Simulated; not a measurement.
Records of electronic-structure calculations.

## Nb2BN, from a guessed structure to a relaxed one

It takes space group R-3m (No. 166, trigonal). Conventional cell: a = 3.182 Å, b = 3.182 Å, c = 15.747 Å, α = 90.00°, β = 90.00°, γ = 120.00°. Nb has 3 B at 2.24 Å and 3 N at 2.28 Å nearest. N has 6 Nb at 2.28 Å nearest. B has 6 Nb at 2.24 Å nearest. Farther neighbours and most contacts between anions are not listed.

```
Nb N B
1.0
     1.59108    0.91861    5.24895
    -1.59108    0.91861    5.24895
     0.00000   -1.83723    5.24895
Nb N B
2 1 1
Direct
  0.25234 0.25234 0.25234
  0.74766 0.74766 0.74766
  0.50000 0.50000 0.50000
  0.00000 0.00000 0.00000
```

| Property | Result |
| --- | --- |
| method | DFT, r2SCAN, plane-wave PAW, default files, scalar-relativistic, no spin, cell and ions relaxed at zero pressure (and 1 further level or step) |
| program | unnamed code |
| settings of one run | cutoff 500 eV, 10×10×10 k-mesh, smearing width 0.05 eV |
| cost | 2 runs, 31 s in all on 4 threads of Arm Neoverse V2, shared host (the runs of this entry) |
| notes | Bands cross the Fermi level, so it is a metal or semimetal at this level. The runs have no spin, and magnetism wasn’t tested. |
| space group, relaxed | R-3m |
| conventional cell | a = 3.182, b = 3.182, c = 15.747 Å; α = 90.0°, β = 90.0°, γ = 120.0° |
| volume per atom | 11.51 Å³ (guess 9.67) |

Nb2BN relaxes to R-3m with a = 3.182, b = 3.182 and c = 15.747 Å. The guessed volume was 16 % too small.

[Logs are printed without paths, hosts, clocks, repeated set-up lines and the standing remarks that a program may print on its own settings, such as how far it seeks lower states.]

[Hosts, paths, dates, database ids (printed as entryN), source tags and the programs' standing remarks are cut or masked in the printed files.]
